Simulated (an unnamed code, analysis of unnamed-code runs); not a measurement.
# Core levels around Cu_Li in LiCl (Fm-3m)

Aim: core-level binding energies of the atoms next to Cu_Li in LiCl (Fm-3m), against far atoms. Model: a cell of 64 host atoms with 1 Li taken out and 1 Cu put in, relaxed beforehand.

Main program and level: unnamed code; plane-wave PAW DFT, LDA; single point of a charged defect supercell with a full core hole on one atom.

## (1) The structure

The cell holds 64 atoms: 31 Li, 32 Cl and 1 Cu. Its edges and angles: a = 9.929 Å, b = 9.929 Å, c = 9.929 Å, α = 90.0°, β = 90.0°, γ = 90.0°. It derives from LiCl (space group Fm-3m). Nearest the centre at fractional (0.500, 0.500, 0.500): Cu57 at 0.01 Å, Cl62 at 2.30 Å, Cl53 at 2.30 Å, Cl61 at 2.31 Å, Cl46 at 2.31 Å, Cl63 at 2.56 Å, Cl31 at 2.56 Å, Li60 at 3.56 Å. The cell carries charge +1.

The cell's shortest repeat is 9.9 Å.

## (2) A core hole on one atom

The cell is charged (+1), so each hole is a run of its own, at one more unit of charge.

core.qp1_M1.Cl_a/input.yaml reads:

```yaml
crystal:
  lattice:
    - [9.92897872, 0.0, 0.0]
    - [0.0, 9.92897872, 0.0]
    - [0.0, 0.0, 9.92897872]
  atoms:
    - { symbol: Li, position: [-0.00033484, -0.00063068, 0.00061267] }
    - { symbol: Li, position: [-0.00032815, 0.24825982, 0.24950058] }
    - { symbol: Li, position: [0.24755728, -0.00064498, 0.24976954] }
    - { symbol: Li, position: [0.24757178, 0.24850846, 0.00061406] }
    - { symbol: Cl, position: [-0.00032513, -0.00065824, 0.25108299] }
    - { symbol: Cl_a, position: [-0.00032644, 0.24984084, 0.00060551] }
    - { symbol: Cl, position: [0.25164895, -0.0006619, 0.00061047] }
    - { symbol: Cl, position: [0.25133073, 0.2500228, 0.25128607] }
    - { symbol: Li, position: [-0.00033861, -0.0006176, 0.50060456] }
    - { symbol: Li, position: [-0.00032884, 0.24826244, 0.75172381] }
    - { symbol: Li, position: [0.24756182, -0.00064979, 0.75145327] }
    - { symbol: Li, position: [0.2420749, 0.24864408, 0.5006096] }
    - { symbol: Cl, position: [-0.00032379, -0.00064896, 0.7501384] }
    - { symbol: Cl, position: [-0.00032478, 0.24716483, 0.50061727] }
    - { symbol: Cl, position: [0.25500817, -0.00063032, 0.50061331] }
    - { symbol: Cl, position: [0.25132343, 0.25002322, 0.74993303] }
    - { symbol: Li, position: [-0.00033667, 0.49938193, 0.00061023] }
    - { symbol: Li, position: [-0.00033474, 0.7504824, 0.24948889] }
    - { symbol: Li, position: [0.24207563, 0.49934128, 0.24989389] }
    - { symbol: Li, position: [0.24753738, 0.75019996, 0.00060936] }
    - { symbol: Cl, position: [-0.00032614, 0.49938307, 0.24840916] }
    - { symbol: Cl, position: [-0.00032598, 0.74891472, 0.00061491] }
    - { symbol: Cl, position: [0.25497871, 0.49937054, 0.00061226] }
    - { symbol: Cl, position: [0.25132886, 0.74872193, 0.25128933] }
    - { symbol: Li, position: [-0.00033362, 0.49937059, 0.50060758] }
    - { symbol: Li, position: [-0.00032352, 0.75048096, 0.75173648] }
    - { symbol: Li, position: [0.24206694, 0.49934641, 0.75133643] }
    - { symbol: Li, position: [0.24205468, 0.7500446, 0.50061481] }
    - { symbol: Cl, position: [-0.00032813, 0.49937431, 0.75281397] }
    - { symbol: Cl, position: [-0.00032659, 0.75161432, 0.50060932] }
    - { symbol: Cl, position: [0.24175813, 0.49939014, 0.50061145] }
    - { symbol: Cl, position: [0.25133401, 0.74872448, 0.74993441] }
    - { symbol: Li, position: [0.49967203, -0.00059618, 0.00061064] }
    - { symbol: Li, position: [0.49967654, 0.24391781, 0.24515261] }
    - { symbol: Li, position: [0.75178726, -0.00064004, 0.24977105] }
    - { symbol: Li, position: [0.75177595, 0.24851227, 0.00061874] }
    - { symbol: Cl, position: [0.4996772, -0.00063661, 0.25410364] }
    - { symbol: Cl, position: [0.49967725, 0.25280618, 0.0006173] }
    - { symbol: Cl, position: [0.74769445, -0.00065858, 0.00061293] }
    - { symbol: Cl, position: [0.74801317, 0.25002012, 0.25128034] }
    - { symbol: Li, position: [0.49966785, -0.00101558, 0.50061474] }
    - { symbol: Li, position: [0.4996749, 0.24390083, 0.75607772] }
    - { symbol: Li, position: [0.75178408, -0.00064564, 0.75145763] }
    - { symbol: Li, position: [0.75726917, 0.24865001, 0.50061172] }
    - { symbol: Cl, position: [0.49967129, -0.00063704, 0.74712598] }
    - { symbol: Cl, position: [0.49966638, 0.26743749, 0.50062377] }
    - { symbol: Cl, position: [0.74432793, -0.0006379, 0.50061282] }
    - { symbol: Cl, position: [0.74801221, 0.25002087, 0.74994166] }
    - { symbol: Li, position: [0.4996719, 0.49934001, 0.00056576] }
    - { symbol: Li, position: [0.49967075, 0.75485185, 0.24507673] }
    - { symbol: Li, position: [0.75726676, 0.49934357, 0.24989246] }
    - { symbol: Li, position: [0.75180046, 0.7501973, 0.00061499] }
    - { symbol: Cl, position: [0.49966929, 0.49938975, 0.26876941] }
    - { symbol: Cl, position: [0.49967353, 0.74593167, 0.00061149] }
    - { symbol: Cl, position: [0.74436101, 0.49936553, 0.00060985] }
    - { symbol: Cl, position: [0.74801181, 0.74872809, 0.25129228] }
    - { symbol: Cu, position: [0.49965575, 0.49935243, 0.50061072], spin: 1.0 }
    - { symbol: Li, position: [0.49967251, 0.7548693, 0.75614938] }
    - { symbol: Li, position: [0.75727734, 0.49934454, 0.75132975] }
    - { symbol: Li, position: [0.75729177, 0.75004007, 0.50061545] }
    - { symbol: Cl, position: [0.49966966, 0.49937285, 0.73244542] }
    - { symbol: Cl, position: [0.49967065, 0.73119255, 0.50060653] }
    - { symbol: Cl, position: [0.75757729, 0.49939176, 0.50061292] }
    - { symbol: Cl, position: [0.74800923, 0.74872439, 0.74993616] }
total_charge: 2
basis:
  ecutwfc: 420
  xc_grid: 2
hamiltonian:
  xc: lda
  pseudopotentials: { kind: paw, core_hole: { Cl_a: "2p" } }
kpoints:
  mp_grid: { grid: [1, 1, 1] }
magnetization:
  spin_polarized: true
  initial_magnetization: 1
  spin_locking: { lock_magnetization: hard }
scf:
  occupations: { method: fermi_dirac, width: 0.01 }
  max_iter: 100
output: {}
```

On the command line:

```
> dft run input.yaml --threads 4 --pin off --max-ram 7536MiB --backend cpu --events-out ev --progress --plain --runs-dir out
```

Numbers of over 12 decimals in the logs are rounded to 6 here.

What it wrote:

```text
[... repeated set-up lines and file paths are left out, and long positions are rounded to six places ...]
Warning: at least one further symmetry operation maps every atom of the structure, as the run holds it, onto an atom to within 3.05e-5 (fractional), and is not used: no operation is sought that the atoms, as the run holds them, miss by more than 2.00e-5, [...]
Engine: dft, aarch64-unknown-linux-gnu
Pseudopotentials: kind: paw
Pseudopotential: Li, paw, valence charge 3, recommended cutoff 420 eV (normal), Li.paw
Pseudopotential: Cl, paw, valence charge 7, recommended cutoff 420 eV (normal), Cl.paw
Pseudopotential: Cl_a, paw, valence charge 8, recommended cutoff 420 eV (normal), Cl.paw, 2p core hole on 1 atom (core spin parallel to the valence's): core energy change +299.791348 eV an atom, in the total energy; [...]
Pseudopotential: Cu, paw, valence charge 19, recommended cutoff 420 eV (normal), Cu.paw
Several datasets of one element share the cell: Cl, Cl_a
Functional definition: SPW92
  exchange = slater_x
  correlation = pw_c
Crystal: 64 atoms, lattice volume = 978.845 Å³
Basis set: ecut = 420 eV, 19213 PW (Γ), exchange–correlation on 144×144×144 points (8 copies of the dense FFT grid, shifted against one another)
Bands: 232, of which v1, the nominal top of the filled ones, is band 168 counted from 1 (167 counted from 0)
Symmetry: 1 space group operations
Space group: P1 (ITA 1), of the structure as read, at distance tolerance 9.9e-5 Å
Magnetic group: BNS 1.1 (UNI 1), of the structure as read, at distance tolerance 9.9e-5 Å
k-points: 1
Non-local potential: Li, projectors of the file, l = 0: 3, l = 1: 2, l = 2: 1
Non-local potential: Cl, projectors of the file, l = 0: 2, l = 1: 2, l = 2: 2
Non-local potential: Cl_a, projectors of the file, l = 0: 2, l = 1: 2, l = 2: 2
Non-local potential: Cu, projectors of the file, l = 0: 3, l = 1: 2, l = 2: 3, l = 3: 1
PAW form: soft (Blöchl's): semilocal exchange-correlation on the pseudo side does not see the compensation charge
PAW frozen core: Cl, regenerated for the run's functional, and the local potential with it (the file was generated under x = pbe(κ = 0.804, μ = 0.219515), c = pbe(β = 0.066725))
PAW frozen core: Cl_a, regenerated for the run's functional, and the local potential with it (the file was generated under x = pbe(κ = 0.804, μ = 0.219515), c = pbe(β = 0.066725))
PAW frozen core: Cu, regenerated for the run's functional, and the local potential with it (the file was generated under x = pbe(κ = 0.804, μ = 0.219515), c = pbe(β = 0.066725))
PAW one-centre angular grid: Li, 110 points (default); XC on 64 Gauss nodes
PAW one-centre angular grid: Cl, 110 points (default); XC on 64 Gauss nodes
PAW one-centre angular grid: Cl_a, 110 points (default); XC on its mesh's 2551 points in the sphere
PAW one-centre angular grid: Cu, 590 points (default); XC on 64 Gauss nodes
Initial density: superposition of atomic densities (chi_scale 0.1, normalization cell, long waves kept (reshape's long-wave potential 0.24 eV rms))
Starting moments: Σ|m| = 1 μB on 1 of 64 sites
Initial wavefunctions: pseudopotential atomic-orbital guess
Functional: x = slater, c = lda
SCF iter   1: F=—  HF=-46156.979363 eV  |F-HF|=—  |Δ(HF+E_count)|=         —  Δρ=4.92e-2 (↑2.23e-2 ↓4.92e-2)  dr2=4.53e1  dr2_m=2.11e0  M=1.000 μB ∫|m|=1.014 μB  β_m=0.30  ethr=3.10e-3  ⟨swp⟩=8.0  Hψ=2302  notcnv=0  defer=87
preconditioner: auto → Resta (q_TF=auto, 2.282 Å⁻¹)  ε∞=3.1  [insulator: Δε(μ)=4.847 eV  Ē_g=13.254 eV  σ=0.010 eV  W_gap=0.58  n_scr=202 (ndim 8)  ℏωp=19.3 eV  f_vac=0.000  D(μ)=65.48/eV (n_scr^D=738)  ε∞_Penn≈3.1]
spin=Collinear: Resta preconditioning applied to the charge; magnetization (m = ρ↑ − ρ↓) channel mixes plain (no charge-response kernel on spin).
SCF iter   2: F=—  HF=-46146.284393 eV  |F-HF|=—  |Δ(HF+E_count)|=    1.07e1  Δρ=1.64e-2 (↑1.08e-2 ↓1.64e-2)  dr2=7.47e0  dr2_m=3.43e-1  M=1.000 μB ∫|m|=1.114 μB  β_m=0.35  ethr=3.10e-3  ⟨swp⟩=3.0  Hψ=1086  notcnv=0  defer=116
SCF iter   3: F=—  HF=-46144.358163 eV  |F-HF|=—  |Δ(HF+E_count)|=    1.93e0  Δρ=8.14e-3 (↑6.97e-3 ↓8.14e-3)  dr2=2.44e0  dr2_m=4.55e-2  M=1.000 μB ∫|m|=1.130 μB  β_m=0.51  ethr=2.23e-3  ⟨swp⟩=2.0  Hψ=748  notcnv=0  defer=116
SCF iter   4: F=—  HF=-46143.829897 eV  |F-HF|=—  |Δ(HF+E_count)|=   5.28e-1  Δρ=4.15e-3 (↑2.61e-3 ↓4.15e-3)  dr2=4.47e-1  dr2_m=1.54e-2  M=1.000 μB ∫|m|=1.148 μB  β_m=0.75  ethr=7.29e-4  ⟨swp⟩=4.0  Hψ=898  notcnv=0  defer=116
SCF iter   5: F=—  HF=-46143.757167 eV  |F-HF|=—  |Δ(HF+E_count)|=   7.27e-2  Δρ=8.62e-4 (↑4.46e-4 ↓8.62e-4)  dr2=1.11e-2  dr2_m=1.08e-3  M=1.000 μB ∫|m|=1.151 μB  β_m=0.77  ethr=1.34e-4  ⟨swp⟩=5.0  Hψ=904  notcnv=0  defer=116
SCF iter   6: F=—  HF=-46143.758155 eV  |F-HF|=—  |Δ(HF+E_count)|=   9.88e-4  Δρ=2.77e-4 (↑1.46e-4 ↓2.77e-4)  dr2=1.46e-3  dr2_m=1.31e-4  M=1.000 μB ∫|m|=1.155 μB  β_m=0.88  ethr=3.31e-6  ⟨swp⟩=4.0  Hψ=894  notcnv=0  defer=116
SCF iter   7: F=—  HF=-46143.758832 eV  |F-HF|=—  |Δ(HF+E_count)|=   6.77e-4  Δρ=4.96e-4 (↑1.15e-4 ↓4.96e-4)  dr2=2.06e-3  dr2_m=4.22e-4  M=1.000 μB ∫|m|=1.153 μB  β_m=0.67  ethr=4.35e-7  ⟨swp⟩=4.0  Hψ=703  notcnv=0  defer=116
SCF iter   8: F=—  HF=-46143.758474 eV  |F-HF|=—  |Δ(HF+E_count)|=   3.58e-4  Δρ=5.59e-5 (↑3.26e-5 ↓5.59e-5)  dr2=4.18e-5  dr2_m=5.47e-6  M=1.000 μB ∫|m|=1.155 μB  β_m=0.67  ethr=4.35e-7  ⟨swp⟩=2.0  Hψ=688  notcnv=0  defer=116
SCF iter   9: F=—  HF=-46143.759417 eV  |F-HF|=—  |Δ(HF+E_count)|=   9.43e-4  Δρ=6.39e-5 (↑1.53e-5 ↓6.39e-5)  dr2=4.47e-5  dr2_m=6.07e-6  M=1.000 μB ∫|m|=1.155 μB  β_m=0.66  ethr=1.25e-8  ⟨swp⟩=2.0  Hψ=683  notcnv=0  defer=116
SCF iter  10: F=—  HF=-46143.759412 eV  |F-HF|=—  |Δ(HF+E_count)|=   4.90e-6  Δρ=4.58e-6 (↑4.45e-6 ↓4.58e-6)  dr2=7.59e-7  dr2_m=1.96e-8  M=1.000 μB ∫|m|=1.155 μB  β_m=0.64  ethr=1.25e-8  ⟨swp⟩=2.0  Hψ=683  notcnv=0  defer=116
SCF iter  11: F=—  HF=-46143.759412 eV  |F-HF|=—  |Δ(HF+E_count)|=   6.92e-8  Δρ=3.92e-6 (↑1.52e-6 ↓3.92e-6)  dr2=2.19e-7  dr2_m=2.17e-8  M=1.000 μB ∫|m|=1.155 μB  β_m=0.68  ethr=2.26e-10  ⟨swp⟩=2.0  Hψ=683  notcnv=0  defer=116
SCF iter  12: F=-46143.759412 eV  HF=-46143.759412 eV  |F-HF|=4.89e-9  |Δ(HF+E_count)|=   9.11e-9  Δρ=4.36e-7 (↑4.25e-7 ↓4.36e-7)  dr2=1.19e-8  dr2_m=3.18e-11  M=1.000 μB ∫|m|=1.155 μB  ethr=2.99e-11  ⟨swp⟩=2.5  Hψ=904  notcnv=0
SCF 1 converged in 12 iterations: F = -46143.759412 eV  dr2 = 1.19e-8
  greatest PAW one-centre occupation: 1.000 electrons in one spin orbital (limit 2), on the Cu atom at site 56 (counted from 0), in its partial waves of l = 0
SCF converged after 12 iterations
Stability checked in part: among states of this total moment the steps that led to this state did not find it unstable. No probe was made; neither looks for a lower state of another moment (fixed_total_moment; see scf.lower_state_search)
Magnetization: 1.0000 μB (168.0000 up, 167.0000 down)
Absolute magnetization: 1.1429 μB (∫|ρ↑−ρ↓|, with the PAW one-centre terms)
Spin contamination: 0.0012 ħ² per cell (⟨S²⟩ above its minimum at these occupations)
Per-site moments (μB) at R_I (Å): [(-0.00059955, 1.025788), (-0.000623076, 1.019421), (1.7939865802307819e-6, 1.015267), [... 61 left out ...]
Free energy (F): -46143.759412 eV
Harris-Foulkes:  -46143.759412 eV  (|F-HF|=4.89e-9)
Internal energy: -46143.759401 eV  (E = F + TS)
E sigma→0 (E₀):  -46143.759406 eV
Entropy (-TS):   -0.000011 eV (-0.000 meV/atom)
Fermi energy:    3.724037 (↑ 5.900583, ↓ 3.724037) eV
--- Per-component energies (eV) ---
  E_band       = -3548.925751
  E_kinetic    = 6207.952941
  E_local      = -17267.931543  (includes V_loc(G=0)·N_el)
  E_nonlocal   = 347.160950
  E_hartree    = 6196.359339
  E_xc         = -3836.884847
  E_vxc        = -4472.859262  (∫ρ·V_xc dr)
  E_paw        = -22133.416547  (= ΣΔE_a)
  E_vpaw       = -755.971792  (= ΣTr[D̂ρ^β])
  E_aug_tail   = 0.003853  (compensation charges beyond the density's cutoff)
  E_ewald      = -15963.149799
  E_core_change = 306.146252  (= ΣΔE_core)
  E_smearing   = -0.000011  (= −TS)
  E_closure    = -0.000000  (closes the sum)
  E_deformation_potential = 25.308026  (in the stress; not in F)
  Σ components = -46143.759412   (vs F -46143.759412, Δ=0.00e0)
```

Wall time 16 s (4 threads of Arm Neoverse V1, shared host); peak memory 1.5 GiB.

The column dr2 measures how far the density is from self-consistency, as an energy; F and HF (Harris–Foulkes) agree once it is small.

## (3) The other atoms

The same input with the label on another atom. Differences of total energies between atoms of one element are shifts of the binding energy; the hole's own image term cancels, but its interaction with the images of the charged defect depends on where it sits, and is left in.

| atom | shell | distance (Å) | shift from the farthest atom (eV) | time |
| --- | --- | --- | --- | --- |
| Cl62 | 2p | 2.30 | +0.27 | 17 s |
| Cl63 | 2p | 2.56 | -0.02 | 15 s |
| Cl56 | 2p | 4.27 | -0.01 | 15 s |
| Cl47 | 2p | 5.52 | +0.05 | 16 s |
| Cl6 | 2p | 7.44 | +0.00 | 16 s |

## (4) What came out

* shift of Cl 2p on Cl62, 2.3 Å from the centre: +0.27 eV
* shift of Cl 2p on Cl47, 5.5 Å from the centre: +0.05 eV
* shift of Cl 2p on Cl63, 2.6 Å from the centre: -0.02 eV
* shift of Cl 2p on Cl56, 4.3 Å from the centre: -0.01 eV

In words: The largest shift is +0.27 eV, on Cl62: the images of the charged defect can move it by tenths of an eV, so its size isn't settled. Total-energy differences hold the final-state screening. The far atom is only some ångströms off, so it stands for the bulk roughly; holes see their images. Keep in mind: sampling at the zone centre alone can move energies of charged and open-shell states by tenths of an eV or more in cells of this size; LDA makes the gap too small and tends to spread out bound carriers.

[Logs are printed without paths, hosts, clocks, repeated set-up lines and the standing remarks that a program may print on its own settings, such as how far it seeks lower states.]

[Hosts, paths, dates, database ids (printed as entryN), source tags and the programs' standing remarks are cut or masked in the printed files.]

[For some hosts the program warned that the k-mesh of the response run may be too coarse for force constants and the static dielectric constant; such warnings are not shown here.]
